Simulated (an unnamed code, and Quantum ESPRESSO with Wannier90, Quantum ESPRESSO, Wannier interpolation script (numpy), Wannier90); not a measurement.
**1T CrSeTe monolayer: Hall conductivities by two programs**

The same cell of 1T CrSeTe monolayer goes through two programs. Which numbers are robust?

Calculated with the unnamed code, and Quantum ESPRESSO with Wannier90; PBE with U = 1.75 eV on Cr, plane waves, spinors with spin–orbit coupling; Wannier interpolation.

## (1) The structure

The cell holds 3 atoms: 1 Cr, 1 Se and 1 Te. Cell: a = 3.677 Å, b = 3.677 Å, c = 16.080 Å, α = 90.0°, β = 90.0°, γ = 120.0°. own sheet built from covalent radii, 13 A of vacuum; start for a relaxation. Vacuum lies along c.

 

## (2) Coarse relaxation

The built sheet is only a guess, so atoms and in-plane cell are relaxed first, cheaply: no spin–orbit coupling and a coarse mesh. The height of the cell is held.

Contents of input.yaml:

```yaml
crystal:
  lattice:
    - [3.67696, 0.0, 0.0]
    - [-1.83848, 3.184341, 0.0]
    - [0.0, 0.0, 16.08]
  atoms:
    - { symbol: Cr, position: [0.0, 0.0, 0.50622993], spin: 3.0 }
    - { symbol: Se, position: [0.33333333, 0.66666667, 0.59275502] }
    - { symbol: Te, position: [0.66666667, 0.33333333, 0.40101504] }
magnetization:
  spin_polarized: true
kpoints:
  mp_grid: { grid: [5, 5, 1] }
scf:
  occupations: { method: fermi_dirac, width: 0.05 }
  max_iter: 100
  lower_state_search: "off"
hamiltonian:
  xc: pbe
  hubbard: { sites: [{ species: Cr, l: d, u_eff: 1.75 }] }
  pseudopotentials: { kind: paw, paw: { folder: soft_1 } }
relax:
  adjacent_minimum: "off"
  f_tol: 0.05
  max_steps: 40
  cell: { fix: [c, alpha, beta] }
```

The run is started by

```bash
dft run input.yaml --threads 4 --pin off --max-ram 10240MiB --backend cpu --events-out ev --progress --plain --runs-dir out
```

Numbers of over 12 decimals in the logs are rounded to 6 here.

The log of the run:

```text
Cr: projections on atomic orbitals take those of the free atom [Ne] 3s2 3p6 3d5 4s1, of charge +0.00 (hamiltonian.pseudopotentials.projection_atoms); the dataset's partial waves leave at most 7.0e-7 of an orbital's norm unspanned inside its sphere
[...]
F+E_penalty+E_count = -15826.68416278 eV   max|allowed force component| = 4.493e-3 eV/Å   (the final SCF, on the basis selected at the relaxed cell)
  cell:  # Å, volume = 181.8522 Å³
    - [3.613691, 0, 0]
    - [-1.806845, 3.129548, 0]
    - [0, 0, 16.08]
  atoms:
    - { symbol: Cr, position: [3.311784394840907e-18, 0, 0.510814] }
    - { symbol: Se, position: [0.333333, 0.666667, 0.594045] }
    - { symbol: Te, position: [0.666667, 0.333333, 0.395141] }
[key lines of the parts left out:]
SCF converged after 8 iterations
Magnetization: 2.6405 μB (24.3203 up, 21.6797 down)
Free energy (F): -15826.684163 eV
Fermi energy:    0.432101 eV
P = ⅓ Tr σ = -0.0150 GPa (-0.150 kbar)
```

Wall time 7.6 s (4 threads of Intel Xeon Platinum 8375C at 2.90GHz (Ice Lake), shared host); peak memory 0.62 GiB; 26 s of CPU time.

Step by step:

| step | energy less that of the first step (eV) | largest force component (eV/Å) | pressure (GPa) | volume (Å³) |
| --- | --- | --- | --- | --- |
| 1 | 0.0000 | 1.0117 | -0.08 | 188.28 |
| 2 | -0.0622 | 0.2680 | -0.60 | 183.11 |
| 3 | -0.0717 | 0.1646 | 0.16 | 181.44 |
| 4 | -0.0735 | 0.0046 | -0.02 | 181.85 |
| 5* | -0.0731 | 0.0045 | -0.01 | 181.85 |

Relaxation steps marked * repeat the geometry before them on a plane-wave basis chosen anew for their cell, so energy and pressure can jump there.

The run keeps the 6 symmetry operations that it works with, so distortions that break them were not tested.

| cell as run | before | after | change |
| --- | --- | --- | --- |
| a (Å) | 3.677 | 3.614 | -1.7 % |
| b (Å) | 3.677 | 3.614 | -1.7 % |

The atoms that moved most (Å, along periodic axes as changes of fractional coordinates times the final cell, across vacuum about the mean position):

| atom | dx | dy | dz | length |
| --- | --- | --- | --- | --- |
| Te3 | 0.000 | 0.000 | -0.094 | 0.094 |
| Cr1 | 0.000 | 0.000 | 0.074 | 0.074 |
| Se2 | 0.000 | 0.000 | 0.021 | 0.021 |

Final coordinates:

```cif
data_structure
_symmetry_space_group_name_H-M 'P 1'
_symmetry_Int_Tables_number 1
_cell_length_a 3.6137
_cell_length_b 3.6137
_cell_length_c 16.0800
_cell_angle_alpha 90.000
_cell_angle_beta 90.000
_cell_angle_gamma 120.000
_cell_volume 181.85
loop_
_atom_site_label
_atom_site_type_symbol
_atom_site_fract_x
_atom_site_fract_y
_atom_site_fract_z
_atom_site_occupancy
Cr1 Cr 0.00000 0.00000 0.51081 1
Se2 Se 0.33333 0.66667 0.59405 1
Te3 Te 0.66667 0.33333 0.39514 1
```

## (3) Relaxation

A finer mesh and a tighter force limit carry the relaxation on; a new start also renews the basis for the changed cell.

input.yaml, the sections that differ from step 2:

```yaml
crystal:
  lattice:
    - [3.6136908291, 0.0, 0.0]
    - [-1.8068454146, 3.1295480595, 0.0]
    - [0.0, 0.0, 16.08]
  atoms:
    - { symbol: Cr, position: [0.0, 0.0, 0.5108139013], spin: 3.0 }
    - { symbol: Se, position: [0.3333333333, 0.6666666667, 0.5940453318] }
    - { symbol: Te, position: [0.6666666667, 0.3333333333, 0.395140757] }
kpoints:
  mp_grid: { grid: [8, 8, 1] }
relax:
  adjacent_minimum: "off"
  f_tol: 0.01
  max_steps: 60
  cell: { fix: [c, alpha, beta] }
# magnetization, scf, hamiltonian: as in step 2
```

The log of the run:

```text
[...]
Crystal: 3 atoms, lattice volume = 181.852 Å³
Basis set: ecut = 420 eV, 3509 PW (Γ), exchange–correlation on 50×50×216 points (8 copies of the dense FFT grid, shifted against one another)
Bands: 30, of which v1, the nominal top of the filled ones, is band 23 counted from 1 (22 counted from 0)
Symmetry: 6 space group operations
[...]
--- Relaxed structure (4 steps of the walk, 4 accepted, 1 SCFs on fresh bases) ---
[...]
cell:  # Å, volume = 176.2354 Å³
    - [3.557445, 2.841810875826076e-11, 0]
    - [-1.778723, 3.080838, 0]
    - [0, 0, 16.08]
  atoms:
    - { symbol: Cr, position: [-1.5586519618122766e-19, 1.2650874072954055e-19, 0.511479] }
    - { symbol: Se, position: [0.333333, 0.666667, 0.597626] }
    - { symbol: Te, position: [0.666667, 0.333333, 0.390895] }
[key lines of the parts left out:]
SCF converged after 9 iterations
Magnetization: 2.7955 μB (24.3978 up, 21.6022 down)
Free energy (F): -15826.673396 eV
Fermi energy:    0.708166 eV
P = ⅓ Tr σ = 0.0009 GPa (0.009 kbar)
```

Run time: 12 s. Hardware: 4 threads; peak memory 0.65 GiB.

Step by step:

| step | energy less that of the first step (eV) | largest force component (eV/Å) | pressure (GPa) | volume (Å³) |
| --- | --- | --- | --- | --- |
| 1 | 0.0000 | 0.1581 | 0.02 | 181.85 |
| 2 | -0.0128 | 0.0511 | -0.14 | 177.95 |
| 3 | -0.0139 | 0.0380 | -0.02 | 176.10 |
| 4 | -0.0140 | 0.0020 | 0.00 | 176.24 |
| 5* | -0.0136 | 0.0022 | 0.00 | 176.24 |

Relaxation steps marked * repeat the geometry before them on a plane-wave basis chosen anew for their cell, so energy and pressure can jump there.

The run keeps the 6 symmetry operations that it works with, so distortions that break them were not tested.

| cell as run | before | after | change |
| --- | --- | --- | --- |
| a (Å) | 3.614 | 3.557 | -1.6 % |
| b (Å) | 3.614 | 3.557 | -1.6 % |

The atoms that moved most (Å, along periodic axes as changes of fractional coordinates times the final cell, across vacuum about the mean position):

| atom | dx | dy | dz | length |
| --- | --- | --- | --- | --- |
| Te3 | 0.000 | 0.000 | -0.068 | 0.068 |
| Se2 | 0.000 | 0.000 | 0.058 | 0.058 |
| Cr1 | 0.000 | 0.000 | 0.011 | 0.011 |

The relaxed structure:

```cif
data_structure
_symmetry_space_group_name_H-M 'P 1'
_symmetry_Int_Tables_number 1
_cell_length_a 3.5574
_cell_length_b 3.5574
_cell_length_c 16.0800
_cell_angle_alpha 90.000
_cell_angle_beta 90.000
_cell_angle_gamma 120.000
_cell_volume 176.24
loop_
_atom_site_label
_atom_site_type_symbol
_atom_site_fract_x
_atom_site_fract_y
_atom_site_fract_z
_atom_site_occupancy
Cr1 Cr 0.00000 0.00000 0.51148 1
Se2 Se 0.33333 0.66667 0.59763 1
Te3 Te 0.66667 0.33333 0.39089 1
```

The net moment goes from 2.64 to 2.80 μB between the two meshes, so the state isn't converged in the mesh.

The relaxations use PAW potentials, the runs below norm-conserving ones.

## (4) The state with spin–orbit coupling, the unnamed code

Without spin–orbit coupling the anomalous Hall conductivity of a collinear magnet vanishes, so the run uses two-component states. It also sets the energy scale for the windows of the Wannier step. With the coupling on, the direction of the moments lowers the symmetry and decides which components may be finite. A path through the zone is solved too, as a test for the model.

Starting order: parallel moments, majority spin along (0.00, 0.00, 1.00).

Contents of input.yaml:

```yaml
crystal:
  lattice:
    - [3.5574452942, 0.0, 0.0]
    - [-1.7787226471, 3.0808379973, 0.0]
    - [0.0, 0.0, 16.08]
  atoms:
    - { symbol: Cr, position: [0.0, 0.0, 0.511479216], spin: 3.0, spin_axis: [0.0, 0.0, 1.0] }
    - { symbol: Se, position: [0.3333333333, 0.6666666667, 0.5976260189] }
    - { symbol: Te, position: [0.6666666667, 0.3333333333, 0.3908947552] }
kpoints:
  mp_grid: { grid: [7, 7, 1] }
  band_path:
    path:
      - [0.0, 0.0, 0.0]
      - [0.5, 0.0, 0.0]
      - [0.3333333333, 0.3333333333, 0.0]
      - [0.0, 0.0, 0.0]
    npoints: 15
scf:
  occupations: { method: fermi_dirac, width: 0.05 }
  n_extra_bands: 12
  max_iter: 120
  lower_state_search: "off"
hamiltonian:
  xc: pbe
  pseudopotentials: { kind: nc_fr }
  hubbard: { sites: [{ species: Cr, l: d, u_eff: 1.75 }] }
magnetization:
  noncollinear: true
  spin_orbit: true
basis:
  ecutwfc: 1020.0
output:
  write_bands: true
  eigenvalues: true
checkpoint:
  write: ck
```

The log of the run:

```text
Warning: basis.ecutwfc = 1020 eV is below the records' recommended 1278.935154 eV, and the density's cutoff is lower with it unless basis.ecutrho_ratio is high enough to keep the records' density cutoff: compare with a run at a higher cutoff
[...]
Crystal: 3 atoms, lattice volume = 176.235 Å³
Basis set: ecut = 1020 eV, 13115 PW (Γ)
[...]
k-point 0: bands = [... 42 lower, 0.3020, 2.1590, 2.1966, 2.6848, 2.7819, 3.5773, 3.5813, 3.6060, ... 8 higher]
  k-point 1: bands = [... 42 lower, 0.2349, 0.7770, 1.3783, 1.9172, 2.1826, 2.6738, 3.5333, 3.5886, ... 8 higher]
  k-point 2: bands = [... 42 lower, -0.2841, -0.1080, 0.2935, 1.1158, 1.4349, 2.2459, 3.1794, 3.2452, ... 8 higher]
  k-point 11: bands = [... 42 lower, -0.9283, -0.5975, -0.4296, -0.1670, 0.1560, 1.8990, 2.7369, 3.5127, ... 8 higher]
Occupation matrices written to <dir>
[key lines of the parts left out:]
SCF converged after 15 iterations
Magnetization: |M| = 2.8348 μB,  M = (+0.0000, -0.0000, +2.8348) μB
Free energy (F): -8569.770212 eV
Fermi energy:    0.794986 eV
```

The job ended after 67 s (4 threads; peak memory 4.1 GiB; 4.3 min of CPU time).

Read from the output:

```yaml
fermi_energy: 0.7950 eV
magnetization: 2.835 μB
```

The run ends ferromagnetic, in the typed pattern.

The cutoff lies under the one recommended for these potentials, to save time; total energies need not be converged at it.

## (5) Topological invariants

The run restarts from the converged density, follows the filled states over planes of the zone, and reads parities where the symmetry of the state allows it.

input.yaml, as its differences from that of step 4:

```diff
@@ -11,9 +11,2 @@
   mp_grid: { grid: [7, 7, 1] }
-  band_path:
-    path:
-      - [0.0, 0.0, 0.0]
-      - [0.5, 0.0, 0.0]
-      - [0.3333333333, 0.3333333333, 0.0]
-      - [0.0, 0.0, 0.0]
-    npoints: 15
 scf:
@@ -32,6 +25,5 @@
   ecutwfc: 1020.0
+checkpoint:
+  read: ck
 output:
-  write_bands: true
-  eigenvalues: true
-checkpoint:
-  write: ck
+  topological_invariants: true
```

The log of the run:

```text
[...]
Crystal: 3 atoms, lattice volume = 176.235 Å³
Basis set: ecut = 1020 eV, 13115 PW (Γ)
Bands: 58, of which v1, the nominal top of the filled ones, is band 46 counted from 1 (45 counted from 0)
Symmetry: 3 space group operations + 3 with time reversal
[...]
k-points: 12 of 49 (time reversal used)
[...]
smallest direct gap kept (no minimum is searched for): 0.0012 eV, known to 2.1e-3 eV, at k = (0.0462, 0.9538, 0.0000) in reciprocal vectors
  plane       C
  k3 = 0      –   in a cell that reaches it, or an image of one, bands 46 and 47 are not found separated: smallest gap kept 0.0012 eV, known to 2.1e-3 eV, at k = (0.0462, 0.9538, 0.0000) in reciprocal vectors
[key lines of the parts left out:]
Converged-ψ floor refinement (derivative, response, wavefunction or occupation consumer): ⟨swp⟩=9.2  Hψ=3356  notcnv=0
SCF converged after 3 iterations
Magnetization: |M| = 2.8348 μB,  M = (+0.0000, +0.0000, +2.8348) μB
Free energy (F): -8569.770212 eV
Fermi energy:    0.794978 eV
```

Wall time 2.3 min (4 threads); peak memory 5.8 GiB; 8.3 min of CPU time.

Planes of the zone:

| normal | place | result |
| --- | --- | --- |
| b3 | centre | bands touch or are unresolved |

The lowest 46 bands and the next ones touch, or come too close for this mesh to tell, so no index of the whole zone is read.

## (6) Wannier functions

Hall sums need up to millions of k-points, far too many to solve directly. Wannier functions carry the Hamiltonian from a coarse mesh to any point. States in the frozen window are kept exactly on the mesh, and the wide outer window gives the s and p orbitals states to project on.

Trial orbitals: Cr 4s, Cr 3d, Se 4s, Se 4p, Te 5s and Te 5p (28 spinor functions). The windows are counted from the Fermi energy of the run before: outer to 11.2 eV above it, frozen to 3.0 eV.

input.yaml, as its differences from that of step 5:

```diff
@@ -27,3 +27,14 @@
   read: ck
+  post_process_only: true
 output:
-  topological_invariants: true
+  wannier:
+    kmesh: [5, 5, 1]
+    projections:
+      - { species: Cr, l: s, shell: 4 }
+      - { species: Cr, l: d, shell: 3 }
+      - { species: Se, l: s, shell: 4 }
+      - { species: Se, l: p, shell: 4 }
+      - { species: Te, l: s, shell: 5 }
+      - { species: Te, l: p, shell: 5 }
+    seedname: w
+    disentanglement: { window: [-12.46, 12.04], frozen_window: [-12.46, 3.79] }
```

The log of the run:

```text
[...]
davidson cushion auto → off  (block headroom 12 ≥ Hubbard manifold empty extent 5; pin scf.eigensolver.cushion to override)
Crystal: 3 atoms, lattice volume = 176.235 Å³
Basis set: ecut = 1020 eV, 13115 PW (Γ)
Bands: 58, of which v1, the nominal top of the filled ones, is band 46 counted from 1 (45 counted from 0)
Symmetry: 3 space group operations + 3 with time reversal
[...]
--- Band table (eV; the first three rows and the last of 12) ---
  k-point 0: bands = [... 42 lower, 0.3020, 2.1590, 2.1966, 2.6848, 2.7819, 3.5773, 3.5813, 3.6060, ... 8 higher]
  k-point 1: bands = [... 42 lower, 0.2349, 0.7770, 1.3783, 1.9172, 2.1826, 2.6738, 3.5333, 3.5886, ... 8 higher]
  k-point 2: bands = [... 42 lower, -0.2841, -0.1080, 0.2935, 1.1158, 1.4349, 2.2459, 3.1794, 3.2452, ... 8 higher]
  k-point 11: bands = [... 42 lower, -0.9283, -0.5975, -0.4296, -0.1670, 0.1560, 1.8990, 2.7369, 3.5127, ... 8 higher]
[key lines of the parts left out:]
Magnetization: |M| = 2.8348 μB,  M = (+0.0000, +0.0000, +2.8348) μB
Free energy (F): -8569.770212 eV
Fermi energy:    0.794986 eV
```

Run time: 54 s. Hardware: 4 threads; peak memory 2.7 GiB; 3.5 min of CPU time.

The run warns that some states missed the solver's threshold; the test on the path below shows whether that reached the model.

The run wrote the overlaps, projections and energies for the next step.

(Part 1 of 3 ends here.)

[Logs and program files are shortened in this print: banners, set-up blocks, solver, clock and traceback lines can be left out without a mark of their own.]

[Logs are printed without paths, hosts, clocks, repeated set-up lines and the standing remarks that a program may print on its own settings, such as how far it seeks lower states.]

[Hosts, paths, dates, database ids (printed as entryN), source tags and the programs' standing remarks are cut or masked in the printed files.]

[Where a cell is said to come from a database of computed structures, the database is the Materials Project.]

[Lattice constants of own cells that a recipe calls measured were typed without a cited source.]

[This study's Quantum ESPRESSO runs used version 7.5.]
